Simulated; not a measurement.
**One crystal, many levels of theory: PtSe2/PtSe2 (commensurate twisted bilayer)**

Aim: the gap of PtSe2/PtSe2 (commensurate twisted bilayer) at several levels of theory on one structure, with the time that each takes.

Calculated with an electronic-structure code; density functionals, hybrids and G0W0, plane waves, PAW.

## Step 1: The structure

The cell holds 42 atoms: 14 Pt and 28 Se. Its edges and angles: a = 9.895 Å, b = 9.895 Å, c = 39.800 Å, α = 90.0°, β = 90.0°, γ = 120.0°. It derives from Pt1Se2. Regions: layer 1 (PtSe2), 21 atoms (7 Pt and 14 Se); layer 2 (PtSe2), 21 atoms (7 Pt and 14 Se). Vacuum lies along c.

The structure was relaxed with PBE-D3(BJ) (ions only). In the band run's own cell and settings the largest force is 0.10 eV/Å. The runs that relaxed it are not among those shown. Spin-orbit coupling is left out unless a step names it. The Coulomb interaction is cut off across the vacuum.

The logs state that the PAW files were generated under PBE.

## Step 2: PBE on the 3×3×1 mesh

Levels along a band path and on the mesh show where this functional puts the band edges.

This step: DFT, PBE, plane waves, PAW; PAW set soft_1.

input.yaml

```yaml
crystal:
  lattice:
    - [9.8951099034, 0.0, 0.0]
    - [-4.9475549517, 8.5694165496, 0.0]
    - [0.0, 0.0, 39.8]
  atoms:
    - { symbol: Pt, position: [0.3824091769, 0.4769023565, 0.4288646079] }
    - { symbol: Pt, position: [0.5230976435, 0.9055068205, 0.4288646079] }
    - { symbol: Pt, position: [0.6666666667, 0.3333333333, 0.4286560227] }
    - { symbol: Pt, position: [0.8104351761, 0.7622944717, 0.429761595] }
    - { symbol: Pt, position: [0.9518592956, 0.1895648239, 0.429761595] }
    - { symbol: Pt, position: [0.0944931795, 0.6175908231, 0.4288646079] }
    - { symbol: Pt, position: [0.2377055283, 0.0481407044, 0.429761595] }
    - { symbol: Se, position: [0.5717596631, 0.716950954, 0.461373921] }
    - { symbol: Se, position: [0.7122009913, 0.1437143683, 0.461922575] }
    - { symbol: Se, position: [0.8562856317, 0.568486623, 0.461922575] }
    - { symbol: Se, position: [0.0, 0.0, 0.4631129058] }
    - { symbol: Se, position: [0.1451912909, 0.4282403369, 0.461373921] }
    - { symbol: Se, position: [0.283049046, 0.8548087091, 0.461373921] }
    - { symbol: Se, position: [0.431513377, 0.2877990087, 0.461922575] }
    - { symbol: Se, position: [0.6219462989, 0.5264398251, 0.3959872206] }
    - { symbol: Se, position: [0.7625148803, 0.9522027245, 0.3967676067] }
    - { symbol: Se, position: [0.9044935262, 0.3780537011, 0.3959872206] }
    - { symbol: Se, position: [0.0477972755, 0.8103121558, 0.3967676067] }
    - { symbol: Se, position: [0.1896878442, 0.2374851197, 0.3967676067] }
    - { symbol: Se, position: [0.3333333333, 0.6666666667, 0.3960204544] }
    - { symbol: Se, position: [0.4735601749, 0.0955064738, 0.3959872206] }
    - { symbol: Pt, position: [0.3333333333, 0.6666666667, 0.5712547657] }
    - { symbol: Pt, position: [0.6207466246, 0.0960133924, 0.5712561538] }
    - { symbol: Pt, position: [0.9039866076, 0.5247332322, 0.5712561538] }
    - { symbol: Pt, position: [0.1909327878, 0.9526494266, 0.570239539] }
    - { symbol: Pt, position: [0.4752667678, 0.3792533754, 0.5712561538] }
    - { symbol: Pt, position: [0.7617166388, 0.8090672122, 0.570239539] }
    - { symbol: Pt, position: [0.0473505734, 0.2382833612, 0.570239539] }
    - { symbol: Se, position: [0.5733953299, 0.8570528712, 0.6037355828] }
    - { symbol: Se, position: [0.8594644078, 0.2871937801, 0.6040127794] }
    - { symbol: Se, position: [0.1429471288, 0.7163424587, 0.6037355828] }
    - { symbol: Se, position: [0.4277293723, 0.1405355922, 0.6040127794] }
    - { symbol: Se, position: [0.7128062199, 0.5722706277, 0.6040127794] }
    - { symbol: Se, position: [0.0, 0.0, 0.6027402919] }
    - { symbol: Se, position: [0.2836575413, 0.4266046701, 0.6037355828] }
    - { symbol: Se, position: [0.5211983934, 0.61463018, 0.5387326581] }
    - { symbol: Se, position: [0.8088040975, 0.0473513527, 0.5375603505] }
    - { symbol: Se, position: [0.0934317865, 0.4788016066, 0.5387326581] }
    - { symbol: Se, position: [0.38536982, 0.9065682135, 0.5387326581] }
    - { symbol: Se, position: [0.6666666667, 0.3333333333, 0.5383963088] }
    - { symbol: Se, position: [0.9526486473, 0.7614527447, 0.5375603505] }
    - { symbol: Se, position: [0.2385472553, 0.1911959025, 0.5375603505] }
  periodic: [true, true, false]
kpoints:
  mp_grid: { grid: [3, 3, 1] }
  band_path:
    path:
      - [0, 0, 0]
      - [0.5, 0, 0]
      - [0.3333333333333, 0.3333333333333, 0]
      - [0, 0, 0]
    npoints: 10
hamiltonian:
  xc: pbe
  pseudopotentials: { kind: paw, paw: { folder: soft_1 } }
scf:
  occupations: { method: fermi_dirac, width: 0.02 }
  n_extra_bands: 18
output:
  eigenvalues: true
  forces: true
  stress: true
```

The run is started by

```bash
> dft run input.yaml --threads 32 --pin off --max-ram 82944MiB --backend cuda --events-out ev --progress --plain --runs-dir out --devices 1 --max-vram 78GiB
```

Numbers of over 12 decimals in the logs are rounded to 6 here.

Output:

```text
scf.n_extra_bands = 18 over 350 filled bands (N_el = 700.0): the run solves 368 bands
GPUs: using 1 of 1 available (devices: 1).
Engine: dft, aarch64-unknown-linux-gnu
Pseudopotentials: kind: paw
Pseudopotential: Pt, paw, valence charge 18, recommended cutoff 420 eV (normal), soft_1/Pt.paw
Pseudopotential: Se, paw, valence charge 16, recommended cutoff 420 eV (normal), soft_1/Se.paw
Functional definition: PBE
  parameter kappa = 0.804
  parameter beta = 0.066725
  exchange = pbe_x(kappa = kappa, mu = beta*pi^2/3)
  correlation = pbe_c(beta = beta)
[...]
Crystal: 42 atoms, lattice volume = 3374.854 Å³
Basis set: ecut = 420 eV, 66145 PW (Γ), exchange–correlation on 144×144×540 points (8 copies of the dense FFT grid, shifted against one another)
Bands: 368, of which v1, the nominal top of the filled ones, is band 350 counted from 1 (349 counted from 0)
Symmetry: 3 space group operations
Space group: P3 (ITA 143), of the structure as read, at distance tolerance 1.5e-4 Å
k-points: 3 of 9 (time reversal used)
Non-local potential: Pt, projectors of the file, l = 0: 3, l = 1: 2, l = 2: 2, l = 3: 1
Non-local potential: Se, projectors of the file, l = 0: 2, l = 1: 2, l = 2: 3, l = 3: 1
PAW form: soft (Blöchl's): semilocal exchange-correlation on the pseudo side does not see the compensation charge
PAW one-centre angular grid: Pt, 590 points (default); XC on 64 Gauss nodes
PAW one-centre angular grid: Se, 590 points (default); XC on 64 Gauss nodes
Initial density: superposition of atomic densities (neutral atoms: chi_scale 0, normalization atom)
Initial wavefunctions: pseudopotential atomic-orbital guess
[...]
Functional: x = pbe(κ = 0.804, μ = 0.219515), c = pbe(β = 0.066725)
SCF iter   1: F=—  HF=-328507.657532 eV  |F-HF|=—  |Δ(HF+E_count)|=         —  Δρ=4.08e-2  dr2=6.22e1  ethr=3.10e-3  ⟨swp⟩=9.3  Hψ=5210  notcnv=0
preconditioner: auto → Resta (q_TF=auto, 2.099 Å⁻¹)  ε∞=3.8  [insulator: Δε(μ)=1.074 eV  Ē_g=6.710 eV  σ=0.020 eV  W_gap=1.00  n_scr=548 (ndim 8)  ℏωp=11.2 eV  f_vac=0.707  D(μ)=0.00/eV (n_scr^D=0)  ε∞_Penn≈3.8  vacuum switching on, ρ_ref=3.3e-3 e/Å³]
SCF iter   2: F=—  HF=-328500.013081 eV  |F-HF|=—  |Δ(HF+E_count)|=    7.64e0  Δρ=1.83e-2  dr2=1.96e1  ethr=3.10e-3  ⟨swp⟩=4.0  Hψ=2862  notcnv=0  defer=29
SCF iter   3: F=—  HF=-328496.742461 eV  |F-HF|=—  |Δ(HF+E_count)|=    3.27e0  Δρ=8.78e-3  dr2=1.18e0  ethr=2.81e-3  ⟨swp⟩=3.0  Hψ=2080  notcnv=0  defer=12
SCF iter   4: F=—  HF=-328496.565739 eV  |F-HF|=—  |Δ(HF+E_count)|=   1.77e-1  Δρ=1.74e-3  dr2=5.91e-1  ethr=1.69e-4  ⟨swp⟩=3.3  Hψ=2026  notcnv=0  defer=12
SCF iter   5: F=—  HF=-328496.522116 eV  |F-HF|=—  |Δ(HF+E_count)|=   4.36e-2  Δρ=7.98e-4  dr2=8.66e-2  ethr=8.45e-5  ⟨swp⟩=3.0  Hψ=1862  notcnv=0  defer=12
SCF iter   6: F=—  HF=-328496.520974 eV  |F-HF|=—  |Δ(HF+E_count)|=   1.14e-3  Δρ=3.05e-4  dr2=3.48e-3  ethr=1.24e-5  ⟨swp⟩=3.0  Hψ=1875  notcnv=0  defer=12
[...]
SCF iter  12: F=—  HF=-328496.519855 eV  |F-HF|=—  |Δ(HF+E_count)|=   1.49e-6  Δρ=4.07e-6  dr2=1.20e-6  ethr=7.81e-10  ⟨swp⟩=4.0  Hψ=2450  notcnv=0  defer=12
SCF iter  13: F=—  HF=-328496.519857 eV  |F-HF|=—  |Δ(HF+E_count)|=   1.71e-6  Δρ=1.55e-6  dr2=1.35e-7  ethr=1.71e-10  ⟨swp⟩=3.0  Hψ=1789  notcnv=0  defer=12
SCF iter  14: F=-328496.519858 eV  HF=-328496.519858 eV  |F-HF|=8.70e-8  |Δ(HF+E_count)|=   5.27e-7  Δρ=6.03e-7  dr2=3.12e-8  ethr=1.43e-11  ⟨swp⟩=15.0  Hψ=4884  notcnv=0
SCF 1 converged in 14 iterations: F = -328496.519858 eV  dr2 = 3.12e-8
[...]
NSCF: frozen V_eff on 31 k-points
SCF converged after 14 iterations
Free energy (F): -328496.519858 eV
Harris-Foulkes:  -328496.519858 eV  (|F-HF|=8.70e-8)
Internal energy: -328496.519858 eV  (E = F + TS)
E sigma→0 (E₀):  -328496.519858 eV
Entropy (-TS):   -0.000000 eV (-0.000 meV/atom)
Fermi energy:    -4.766197 eV
--- Per-component energies (eV) ---
  E_band       = -25885.985566
  E_kinetic    = 11429.214310
  E_local      = -3482587.658001  (includes V_loc(G=0)·N_el)
  E_nonlocal   = -7061.535725
  E_hartree    = 1734193.759259
  E_xc         = -5630.057436
[...]
k-point 2: bands = ["-104.2119", "-104.2118", "-104.2118", "-104.2113", "-104.2046", "-104.2045", "-104.2045", "-104.1949", "-104.1948", "-104.1948", "-104.1650", "-104.1649", "-104.1649", "-104.1419", "-58.3855", "-58.3824", "-58.3817", "-58.3780", "-58.3777", "-58.3764", "-58.3759", "-58.3744", "-58.3651", "-58.3644", "-58.3644", "-58.3643", "-58.3641", "-58.3629", "-58.3582", "-58.3574", "-58.3551", "-58.3543",  [...]
```

Elapsed: 30 s, on 1 × NVIDIA GB200 (shared by 2 runs) with 32 threads of Arm Neoverse V2, shared host; peak memory 2.2 GiB.

This step gave:

| Item | Value |
| --- | --- |
| filled bands | 350 |
| gap | 0.6160 eV |
| valence top at | k = (0.400, 0.000, 0.000) |
| conduction bottom at | k = (0.383, 0.233, 0.000) |
| least direct gap | 0.7027 eV |
| cell height | 39.80 Å |
| thickness between outer atoms | 8.279 Å |
| ionisation potential (top face) | 5.094 eV |
| electron affinity (top face) | 4.478 eV |

Over mesh and path the gap is 0.616 eV, in a supercell, where edges may be folded.

## Step 3: PBE+SOC on the 3×3×1 mesh

This run has two-component orbitals with spin-orbit coupling.

This step: DFT, PBE with spin-orbit coupling, plane waves, PAW; PAW set soft_1.

input.yaml, as its differences from that of step 2:

```diff
@@ -53,13 +53,18 @@
     path:
-      - [0, 0, 0]
-      - [0.5, 0, 0]
-      - [0.3333333333333, 0.3333333333333, 0]
-      - [0, 0, 0]
-    npoints: 10
+      - [0.0, 0.0, 0.0]
+      - [0.5, 0.0, 0.0]
+      - [0.3333333333, 0.3333333333, 0.0]
+      - [0.4, 0.0, 0.0]
+      - [0.3833333333, 0.2333333333, 0.0]
+      - [0.2333333333, 0.2333333333, 0.0]
+    npoints: 1
 hamiltonian:
   xc: pbe
-  pseudopotentials: { kind: paw, paw: { folder: soft_1 } }
+  pseudopotentials: { kind: paw_fr, paw: { folder: soft_1 } }
 scf:
   occupations: { method: fermi_dirac, width: 0.02 }
-  n_extra_bands: 18
+  n_extra_bands: 36
+magnetization:
+  noncollinear: true
+  spin_orbit: true
 output:
```

Output:

```text
[...]
GPUs: using 1 of 1 available (devices: 1).
[...]
non-collinear run that drives no moment, with spin-orbit: no starting moment large enough to seed its density (crystal.atoms[].spin), no starting occupations that ask for one, no magnetisation constraint and no magnetic field, so the semilocal B_xc is pinned to zero
[...]
Crystal: 42 atoms, lattice volume = 3374.854 Å³
Basis set: ecut = 420 eV, 66145 PW (Γ), exchange–correlation on 144×144×540 points (8 copies of the dense FFT grid, shifted against one another)
Bands: 736, of which v1, the nominal top of the filled ones, is band 700 counted from 1 (699 counted from 0)
Symmetry: 3 space group operations + 3 with time reversal
[...]
k-points: 3 of 9 (time reversal used)
Projection manifold: j_resolved (fully-relativistic pseudo-atomic orbitals)
[...]
SCF iter   1: F=—  HF=-328999.138940 eV  |F-HF|=—  |Δ(HF+E_count)|=         —  Δρ=4.24e-2  dr2=7.03e1  dr2_m=0.00e0 (ungated)  ethr=3.10e-3  |M|=0.00e0 ∫|m|=0.00e0 μB  |m|>n=0.0e0 m-floor=0.0e0 τ_xc=0.0e0  β_m=0.30  ⟨swp⟩=9.3  Hψ=12826  notcnv=0
[...]
spin=Noncollinear: Resta preconditioning applied to the charge; magnetization (m_x, m_y, m_z) channels mix plain (no charge-response kernel on spin).
SCF iter   2: F=—  HF=-328986.901853 eV  |F-HF|=—  |Δ(HF+E_count)|=    1.22e1  Δρ=1.55e-2  dr2=3.42e0  dr2_m=0.00e0 (ungated)  ethr=3.10e-3  |M|=0.00e0 ∫|m|=0.00e0 μB  |m|>n=0.0e0 m-floor=0.0e0 τ_xc=0.0e0  β_m=0.32  ⟨swp⟩=3.0  Hψ=4438  notcnv=0  defer=75
[...]
SCF iter   6: F=—  HF=-328986.329866 eV  |F-HF|=—  |Δ(HF+E_count)|=   2.74e-4  Δρ=3.22e-4  dr2=1.80e-2  dr2_m=0.00e0 (ungated)  ethr=2.06e-6  |M|=0.00e0 ∫|m|=0.00e0 μB  |m|>n=0.0e0 m-floor=0.0e0 τ_xc=0.0e0  β_m=0.60  ⟨swp⟩=4.0  Hψ=4404  notcnv=0  defer=58
[...]
SCF 1 converged in 14 iterations: F = -328986.333830 eV  dr2 = 7.07e-8
[...]
SCF converged after 14 iterations
[...]
```

The job ended after 29 s (1 × NVIDIA GB200 (shared by 2 runs) with 32 threads; peak memory 12 GiB).

This step gave:

* gap: 0.5943 eV
* valence top at: k = (0.233, 0.233, 0.000)
* conduction bottom at: k = (0.383, 0.233, 0.000)
* least direct gap: 0.6561 eV
* cell height: 39.80 Å
* thickness between outer atoms: 8.279 Å
* ionisation potential (top face): 5.054 eV
* electron affinity (top face): 4.459 eV

Over mesh and listed points the gap is 0.594 eV, in a supercell, where edges may be folded. PBE+SOC against PBE: 0.594 − 0.616 = −0.022 eV. Mesh, set of files and cutoff are the same, but the valence top lies at another k point, so this need not be the shift of one pair of states. The spin-orbit run sees mesh and listed points alone, so its gap is an upper bound: the coupling can move an edge off these points, the more so as this crystal has no centre of inversion, and the change over the zone, its sign included where it is small, is not known.

## Step 4: HSE06 on the 3×3×1 mesh

HSE06 mixes in a quarter of exact exchange at short range.

This step: DFT, HSE06, plane waves, PAW; PAW set soft_1.

input.yaml, as its differences from that of step 3:

```diff
@@ -61,13 +61,8 @@
 hamiltonian:
-  xc: pbe
-  pseudopotentials: { kind: paw_fr, paw: { folder: soft_1 } }
+  xc: hse06
+  pseudopotentials: { kind: paw, paw: { folder: soft_1 } }
 scf:
-  occupations: { method: fermi_dirac, width: 0.02 }
-  n_extra_bands: 36
-magnetization:
-  noncollinear: true
-  spin_orbit: true
+  occupations: { method: fixed }
+  n_extra_bands: 18
 output:
   eigenvalues: true
-  forces: true
-  stress: true
```

Output:

```text
[...]
GPUs: using 1 of 1 available (devices: 1).
[...]
davidson cushion auto → on  (no smearing: the cushion is to keep the highest requested band from converging to the state above it; pin scf.eigensolver.cushion to override)
[...]
Crystal: 42 atoms, lattice volume = 3374.854 Å³
Basis set: ecut = 420 eV, 66145 PW (Γ)
Bands: 368, of which v1, the nominal top of the filled ones, is band 350 counted from 1 (349 counted from 0)
Symmetry: 3 space group operations
[...]
Frozen-core exchange: fock
SCF iter   1: F=—  HF=-328568.228126 eV  |F-HF|=—  |Δ(HF+E_count)|=         —  Δρ=3.16e-3  dr2=1.69e-1  ethr=1.44e-8  ⟨swp⟩=9.0  Hψ=7528  notcnv=0
[...]
hybrid outer 1: dexx = +3.457e-1 eV, tail = 3.61e-3 eV
[...]
hybrid outer 2: dexx = +7.102e-4 eV, tail = 5.31e-6 eV, Δε = 8.02e-3 eV (about 4.14e-4 eV left of the loop's levels)
[...]
SCF 4 converged in 4 iterations: F = -328568.352163 eV  dr2 = 3.57e-8
[...]
the weakly bound empty levels are not read free of the cell's end (exact_exchange)
```

Elapsed: 8.4 min, on 1 × NVIDIA GB200 (shared by 2 runs) with 32 threads; peak memory 19 GiB.

Numbers from this step:

* gap: 1.131 eV
* valence top at: k = (0.000, 0.333, 0.000)
* conduction bottom at: k = (0.383, 0.233, 0.000)
* least direct gap: 1.218 eV
* ionisation potential (top face): 5.526 eV
* electron affinity (top face): 4.395 eV
* exact-exchange fraction: 0.25

Over mesh and listed points the gap is 1.131 eV, in a supercell, where edges may be folded. On the 3×3×1 mesh alone the same run gives 1.165 eV, so that mesh misses an edge of HSE06: 1.165 − 1.131 = +0.034 eV. HSE06 against PBE: 1.131 − 0.616 = +0.515 eV. Mesh, set of files and cutoff are the same, but the valence top lies at another k point, so this need not be the shift of one pair of states.

(Part 1 of 2 ends here.)

[Paths, hosts, dates, memory and timing lines, banners, echoed tables and standing remarks are left out of the program output.]

[Logs are printed without paths, hosts, clocks, repeated set-up lines and the standing remarks that a program may print on its own settings, such as how far it seeks lower states.]

[Runs of the session that timed out or met a known fault of the program may be left out.]

[Cells called generated may have been cut or substituted from an entry of the Crystallography Open Database or the Materials Project.]

[Hosts, paths, dates, database ids (printed as entryN), source tags and the programs' standing remarks are cut or masked in the printed files.]
